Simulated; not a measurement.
Below: the electronic bands of Au wire along [100], 12 atoms a period.

Level of theory: DFT PBE, plane waves, PAW; bands of a perfect wire; PAW set soft_1. Settings: cutoff 420 eV, 1×1×20 k-mesh, smearing width 0.05 eV, PAW set soft 1. The program's warnings: xc potential rough in thin density. Spin-orbit coupling is left out.

The electronic bands at the labelled points (eV, zero at the Fermi level):

```csv
point,band 111,band 112,band 113,band 114,band 115,band 116,band 117,band 118
Γ,-1.51,-1.50,-1.24,-0.98,0.09,0.09,1.19,1.19
halfway,-1.69,-1.29,-1.03,-0.46,0.62,0.83,0.83,1.72
Z,-1.12,-1.12,-0.70,-0.70,0.58,0.58,0.93,0.93
```

Question: Read off the main features.

An even count of 228 valence electrons could fill 114 bands, but bands overlap in energy here, so the system is a metal. Of the bands kept, 2 cross the Fermi level on this path.

The run (SCF, bands and DOS, PBE, Au, 12 atoms, k-mesh 1×1×20, cutoff 420 eV) took 2 min on 4 threads of Arm Neoverse V1, shared host.

[Logs are printed without paths, hosts, clocks, repeated set-up lines and the standing remarks that a program may print on its own settings, such as how far it seeks lower states.]

[Hosts, paths, dates, database ids (printed as entryN), source tags and the programs' standing remarks are cut or masked in the printed files.]
